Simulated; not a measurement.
# Barriers and T(E) in Si/CoSi2, part 4 of 5

Wanted: barrier heights, local density of states and T(E) for Si/CoSi2. The semiconductor is Si diamond(111), undoped, with its far face capped by hydrogen, and the metal is CoSi2 fluorite(111) turned by 180 degrees (type B), in direct contact. After relaxation the nearest pair at the metal is Si–Si at 2.39 Å, along the normal. The common net has a side of 3.868 Å, which strains the semiconductor by +0.0 % and the metal by +2.1 %, against typed lattice constants near PBE's. The first steps treat the bulk crystals alone.

PBE DFT, plane waves, PAW files (the session's first sound run).

So far. Step 4 (Relaxing the interfaces): The largest force component on a free atom ends at 0.0034 eV/Å. At one or more of this run's solves the program warned of density in the dipole ramp over its bound, where dipole, forces and levels can be off. Step 5 (T(E) from the semiconductor into the metal, atomic …): The semiconductor's channels close between -0.25 and +0.40 eV. In the worse lead the potential repeats within 12 meV, which the program lets pass.

### 6. The contact's transmission, atomic planes in the barrier 10, gap between the electrodes 18.18 Å

Level of this step: PBE DFT, plane waves, PAW files; ballistic transmission by layer matching between semi-infinite leads.

System of this step: Si/CoSi2. The cell holds 58 atoms: 48 Si, 9 Co and 1 H. Cell: a = 3.868 Å, b = 3.868 Å, c = 102.559 Å, α = 90.0°, β = 90.0°, γ = 120.0°. Regions: left electrode, 20 atoms (20 Si); barrier, 10 atoms (10 Si); right electrode, 27 atoms (18 Si and 9 Co). Vacuum lies along c.

More semiconductor under the metal, by copies of a relaxed pair of planes.

input.yaml

```yaml
crystal:
  lattice:
    - [3.868, 0.0, 0.0]
    - [-1.934, 3.3497862618, 0.0]
    - [0.0, 0.0, 102.5591664004]
  atoms:
    - { symbol: Si, position: [0.66666667, 0.33333333, 0.1511322736] }
    - { symbol: Si, position: [0.0, 0.0, 0.158830352] }
    - { symbol: Si, position: [0.0, 0.0, 0.1819245872] }
    - { symbol: Si, position: [0.33333333, 0.66666667, 0.1896226656] }
    - { symbol: Si, position: [0.33333333, 0.66666667, 0.2127169008] }
    - { symbol: Si, position: [0.66666667, 0.33333333, 0.2204149792] }
    - { symbol: Si, position: [0.66666667, 0.33333333, 0.2435092143] }
    - { symbol: Si, position: [0.0, 0.0, 0.2512072927] }
    - { symbol: Si, position: [0.0, 0.0, 0.2743015279] }
    - { symbol: Si, position: [0.33333333, 0.66666667, 0.2819996063] }
    - { symbol: Si, position: [0.33333333, 0.66666667, 0.3050938415] }
    - { symbol: Si, position: [0.66666667, 0.33333333, 0.3127919198] }
    - { symbol: Si, position: [0.66666667, 0.33333333, 0.335886155] }
    - { symbol: Si, position: [0.0, 0.0, 0.3435842334] }
    - { symbol: Si, position: [0.0, 0.0, 0.3666784686] }
    - { symbol: Si, position: [0.33333333, 0.66666667, 0.374376547] }
    - { symbol: Si, position: [0.33333333, 0.66666667, 0.3974707821] }
    - { symbol: Si, position: [0.66666667, 0.33333333, 0.4051688605] }
    - { symbol: Si, position: [0.66666667, 0.33333333, 0.428254415] }
    - { symbol: Si, position: [0.0, 0.0, 0.4359474407] }
    - { symbol: Si, position: [0.0, 0.0, 0.4590412279] }
    - { symbol: Si, position: [0.33333333, 0.66666667, 0.4667289367] }
    - { symbol: Si, position: [0.33333333, 0.66666667, 0.4898251453] }
    - { symbol: Si, position: [0.66666667, 0.33333333, 0.4975102167] }
    - { symbol: Si, position: [0.66666667, 0.33333333, 0.5206461174] }
    - { symbol: Si, position: [0.0, 0.0, 0.5283311887] }
    - { symbol: Si, position: [0.0, 0.0, 0.5514670895] }
    - { symbol: Si, position: [0.33333333, 0.66666667, 0.5591521608] }
    - { symbol: Si, position: [0.33333333, 0.66666667, 0.5822880616] }
    - { symbol: Si, position: [0.66666667, 0.33333333, 0.589962843] }
    - { symbol: Si, position: [0.66666667, 0.33333333, 0.6132526002] }
    - { symbol: Co, position: [0.33333333, 0.66666667, 0.6193668265] }
    - { symbol: Si, position: [0.0, 0.0, 0.6253896495] }
    - { symbol: Si, position: [0.33333333, 0.66666667, 0.640843885] }
    - { symbol: Co, position: [0.0, 0.0, 0.6479982536] }
    - { symbol: Si, position: [0.66666667, 0.33333333, 0.6551526221] }
    - { symbol: Si, position: [0.0, 0.0, 0.6706068576] }
    - { symbol: Co, position: [0.66666667, 0.33333333, 0.6777612262] }
    - { symbol: Si, position: [0.33333333, 0.66666667, 0.6849155947] }
    - { symbol: Si, position: [0.66666667, 0.33333333, 0.7003698302] }
    - { symbol: Co, position: [0.33333333, 0.66666667, 0.7075241987] }
    - { symbol: Si, position: [0.0, 0.0, 0.7146785673] }
    - { symbol: Si, position: [0.33333333, 0.66666667, 0.7301328028] }
    - { symbol: Co, position: [0.0, 0.0, 0.7372871713] }
    - { symbol: Si, position: [0.66666667, 0.33333333, 0.7444415399] }
    - { symbol: Si, position: [0.0, 0.0, 0.7598957754] }
    - { symbol: Co, position: [0.66666667, 0.33333333, 0.7670501439] }
    - { symbol: Si, position: [0.33333333, 0.66666667, 0.7742045125] }
    - { symbol: Si, position: [0.66666667, 0.33333333, 0.789658748] }
    - { symbol: Co, position: [0.33333333, 0.66666667, 0.7968131165] }
    - { symbol: Si, position: [0.0, 0.0, 0.8039674851] }
    - { symbol: Si, position: [0.33333333, 0.66666667, 0.8194217206] }
    - { symbol: Co, position: [0.0, 0.0, 0.8265760891] }
    - { symbol: Si, position: [0.66666667, 0.33333333, 0.8337304577] }
    - { symbol: Si, position: [0.0, 0.0, 0.8491846931] }
    - { symbol: Co, position: [0.66666667, 0.33333333, 0.8563390617] }
    - { symbol: Si, position: [0.33333333, 0.66666667, 0.8634934303] }
    - { symbol: H, position: [0.66666667, 0.33333333, 0.1365065697] }
kpoints:
  mp_grid: { grid: [8, 8, 1] }
scf:
  occupations: { method: fermi_dirac, width: 0.1 }
  max_iter: 150
hamiltonian:
  xc: pbe
efield:
  axis: 3
  dipole_correction: true
output:
  transmission:
    kmesh: [12, 12]
    e_range: [-2.5, 2.5]
    de: 0.05
    leads: [[8, 10], [43, 46]]
  dos: { projected: true, e_range: [-6, 5], de: 0.05 }
  write_potential: true
  write_density: true
  volumetric_format: npy
```

Launch:

```console
$ dft run input.yaml --threads 8 --pin off --max-ram 24576MiB --backend cpu --events-out ev --progress --plain --runs-dir out
```

Numbers of over 12 decimals in the logs are rounded to 6 here.

Output:

```text
[...]
Crystal: 58 atoms, lattice volume = 1328.856 Å³
Basis set: ecut = 420 eV, 26203 PW (Γ)
Bands: 231, of which v1, the nominal top of the filled ones, is band 173 counted from 1 (172 counted from 0)
Symmetry: 6 space group operations
[...]
k-points: 10 of 64 (time reversal used)
[...]
SCF iter   1: F=—  HF=-76680.726295 eV  |F-HF|=—  |Δ(HF+E_count)|=         —  Δρ=6.31e-3  dr2=1.28e1  ethr=1.77e-3  p=-0.068 e·Å  D=-9.32e-3 V/Å  ΔV_dip=0.96 eV  dr2_dipole=4.26e-1  V_vac-E_F(+/−)=4.62/3.67 eV  ⟨swp⟩=9.5  Hψ=12677  notcnv=0  defer=84
[...]
SCF iter  17: F=-76680.636100 eV  HF=-76680.636100 eV  |F-HF|=4.87e-8  |Δ(HF+E_count)|=   3.58e-7  Δρ=1.17e-6  dr2=5.36e-8  ethr=2.89e-11  p=-0.043 e·Å  D=-5.80e-3 V/Å  ΔV_dip=0.59 eV  dr2_dipole=3.56e-11  V_vac-E_F(+/−)=4.96/4.37 eV  ⟨swp⟩=17.8  Hψ=10711  notcnv=0
SCF 1 converged in 17 iterations: F = -76680.636100 eV  dr2 = 5.36e-8
[...]
transmission: 146 of 1387 steps passed
transmission: 279 of 1387 steps passed
[...]
transmission: 1387 of 1387 steps passed
[...]
SCF converged after 17 iterations
Free energy (F): -76680.636100 eV
[...]
Internal energy: -76680.247188 eV  (E = F + TS)
E sigma→0 (E₀):  -76680.441644 eV
Entropy (-TS):   -0.388912 eV (-6.705 meV/atom)
Fermi energy:    4.966731 eV
Dipole field:    D = -0.005804 V/Å  (p = -0.042624 e·Å, saw-weighted, corrected)
Work function:   Φ+ = 4.9602 eV   Φ− = 4.3650 eV
[...]
--- Band table (eV; the first three rows and the last of 10) ---
  k-point 0: bands = [... 169 lower, 6.1692, 6.1706, 6.2143, 6.2637, 6.3085, 6.3433, 6.3953, 6.4642, ... 54 higher]
  k-point 1: bands = [... 169 lower, 5.7906, 5.8556, 6.0792, 6.2405, 6.4098, 6.4464, 6.5114, 6.6105, ... 54 higher]
  k-point 2: bands = [... 169 lower, 4.8601, 4.8736, 5.1844, 5.4545, 5.5036, 5.7935, 5.8589, 5.9075, ... 54 higher]
  k-point 9: bands = [... 169 lower, 4.1443, 4.2777, 4.4077, 4.5027, 4.5109, 4.5458, 4.5543, 5.0387, ... 54 higher]
--- Transmission ---
  basis      : 121 plane waves across, 73 finite elements along
  points     : 19, standing for a mesh of 12 x 12
[...]
channels       : 0.000000e0 a spin
[...]
slowest decay  : 0.0756 /Å at (0.0000, 0.0000)
[...]
channels       : 1.270833e0 a spin
[...]
slowest decay  : 0.0671 /Å at (0.4167, 0.0833)
  junction   : crystal 0 to crystal 1, 39.19 to 74.09 Å
    transmission   : 0.000000e0 a spin
[...]
```

Wall time 4.4 min (8 threads of Arm Neoverse V2, shared host); peak memory 11 GiB; 33 min of CPU time.

This step gave:

```
free energy                      : -76680.6361 eV
Fermi energy                     : 4.967 eV
potential step in the lower lead : 9 meV
work function, lower face        : 4.365 eV
dipole moment                    : -0.04262 e·Å
dipole field                     : -0.005804 V/Å
```

One spin. Table of transmission, zone mean by energy, zero at the Fermi level:

energy (eV), transmission, zone mean and a bar:
```
   -2.400       0.65 #####################
   -2.200       0.70 ######################
   -2.000       0.71 #######################
   -1.850       0.76 ########################
   -1.800       0.75 ########################
   -1.600       0.79 #########################
   -1.500       0.85 ###########################
   -1.400       0.41 #############
   -1.200       0.27 #########
   -1.000       0.23 #######
   -0.950       0.26 ########
   -0.800       0.16 #####
   -0.600       0.08 ###
   -0.400       0.06 ##
   -0.200       0.00 
    0.000       0.00 
    0.200       0.00 
    0.400       0.00 
    0.600       0.03 #
    0.800       0.00 
    1.000       0.06 ##
    1.200       0.12 ####
    1.400       0.05 ##
    1.600       0.25 ########
    1.800       0.33 ##########
    2.000       0.46 ###############
    2.200       0.73 #######################
    2.400       0.94 ##############################
```

One spin. The open channels, zone mean by energy, zero at the Fermi level:

| energy (eV) | lower lead | upper lead |
| --- | --- | --- |
| -2.400 | 1.59 | 1.15 |
| -2.200 | 1.63 | 1.44 |
| -2.000 | 1.59 | 1.55 |
| -1.800 | 1.47 | 2.10 |
| -1.600 | 1.34 | 1.79 |
| -1.400 | 1.02 | 1.24 |
| -1.200 | 0.812 | 1.72 |
| -1.000 | 0.562 | 1.63 |
| -0.800 | 0.312 | 1.67 |
| -0.600 | 0.188 | 1.94 |
| -0.400 | 0.146 | 1.79 |
| -0.200 | 0 | 1.60 |
| 0.000 | 0 | 1.27 |
| 0.200 | 0 | 1.23 |
| 0.400 | 0.0417 | 0.979 |
| 0.600 | 0.208 | 0.986 |
| 0.800 | 0.333 | 0.722 |
| 1.000 | 0.583 | 0.597 |
| 1.200 | 0.833 | 0.639 |
| 1.400 | 1.07 | 0.569 |
| 1.600 | 1.40 | 0.965 |
| 1.800 | 1.99 | 0.965 |
| 2.000 | 2.15 | 1.22 |
| 2.200 | 2.24 | 1.56 |
| 2.400 | 1.99 | 1.83 |

Projected DOS an atom over height of the atomic layer and energy from the Fermi level. Layers: H Si Si Si Si Si Si Si Si Si Si Si Si Si Si Si Si Si Si Si Si Si Si Si Si Si Si Si Si Si Si Si Co Si Si Co Si Si Co Si Si Co Si Si Co Si Si Co Si Si Co Si Si Co Si Si Co Si; projections on atoms miss part of the total, and the computed bands can run out at the top of the range; a column is the mean of 4 neighbouring layers, the last of those left over.

Ten even steps from '_' (0.00 states/eV) to '@' (2.49 states/eV), each cell a mean:
```
______________________________
..............................
............::......::..::::..
::::--::::::::::..............
............::::..............
::::::::::::::::::::::::::....
..::::::::::::................
__..........________________::
____________________________..
________________..__........::
________________::....::....==
______________..==--::==::::==
__..............**----**----@@
..::::::::::::..%%++==%%====##
::::::::::::::::==::::--::::++
::::::::::----::::::::--::::--
::::::::::::::::::::::::::::::
..::::::::::::::------==----::
::..............::::::::::::..
________________............__
________________............__
__________________....__....__
```
Columns: height of the atomic layer (Å) from 16.1 to 88.2 (not evenly spaced); rows upwards: energy from the Fermi level (eV) from -6 to 5.

The semiconductor's channels close between -0.30 and +0.40 eV. In the worse lead the potential repeats within 9 meV, which the program lets pass.

(Continued in part 5 of 5.)

[Logs are printed without paths, hosts, clocks, repeated set-up lines and the standing remarks that a program may print on its own settings, such as how far it seeks lower states.]

[Hosts, paths, dates, database ids (printed as entryN), source tags and the programs' standing remarks are cut or masked in the printed files.]
